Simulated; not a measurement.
Records of electronic-structure calculations.

## Convergence of a linear-scaling basis for generalised stacking fault on (110) of a KCl-RbCl solid solution (80 atoms)

The cell holds 80 atoms: 13 Rb, 40 Cl and 27 K. Cell: a = 7.339 Å, b = 10.379 Å, c = 26.065 Å, α = 90.0°, β = 88.0°, γ = 90.0°. It derives from KCl and RbCl. CsCl-type KCl (a = 3.6697 A), cell with z along [110], 2 x 2 x 5 periods; the third cell vector is tilted by 0.250 of [001] and lengthened by 0.1 A, so the cell holds one fault; displaced by a Gaussian of 0.01 A; 13 of 40 K sites given to Rb at random (lattice constant by Vegard's rule between KCl and RbCl). The structure's axis is c.

- method: Kohn-Sham DFT, PBE, PAW (set soft_2), plane waves (and 4 further levels or steps)
- program: unnamed code
- settings of one run: cutoff 420 eV, 2×1×1 k-mesh, Fermi-Dirac occupations, smearing width 0.025 eV
- cost: 7 runs, 11 min in all on 8 threads of Arm Neoverse V2, shared host (the runs of this entry)
- notes: The geometry was built by rule, was displaced at random and isn’t relaxed at this level: its force components are 0.15 eV/Å r.m.s. The host structure and its lattice constant were typed by rule, without a check against the phase diagram.
- free energy per atom: -1591.5133 eV/atom
- density: 3 g/cm³
- pressure: 5.149 GPa
- r.m.s. force component: 0.1468 eV/Å
- spacing of highest filled and lowest empty level: 5.562 eV
- wall time of the 5 DFT runs: 11 min

Against plane waves at 420 eV, the forces differ by 0.27 meV/Å (0.18 %) with support functions medium, and by 0.021 meV/Å in the closest run (support functions high). At 80 atoms the fastest of the runs at a preset level, support functions low, takes roughly 1.5 times the time of plane waves (whose run also made extra analyses, so the like-for-like ratio is larger), in 14 SCF cycles against 6.

[Hosts, paths, dates, database ids (printed as entryN), source tags and the programs' standing remarks are cut or masked in the printed files.]
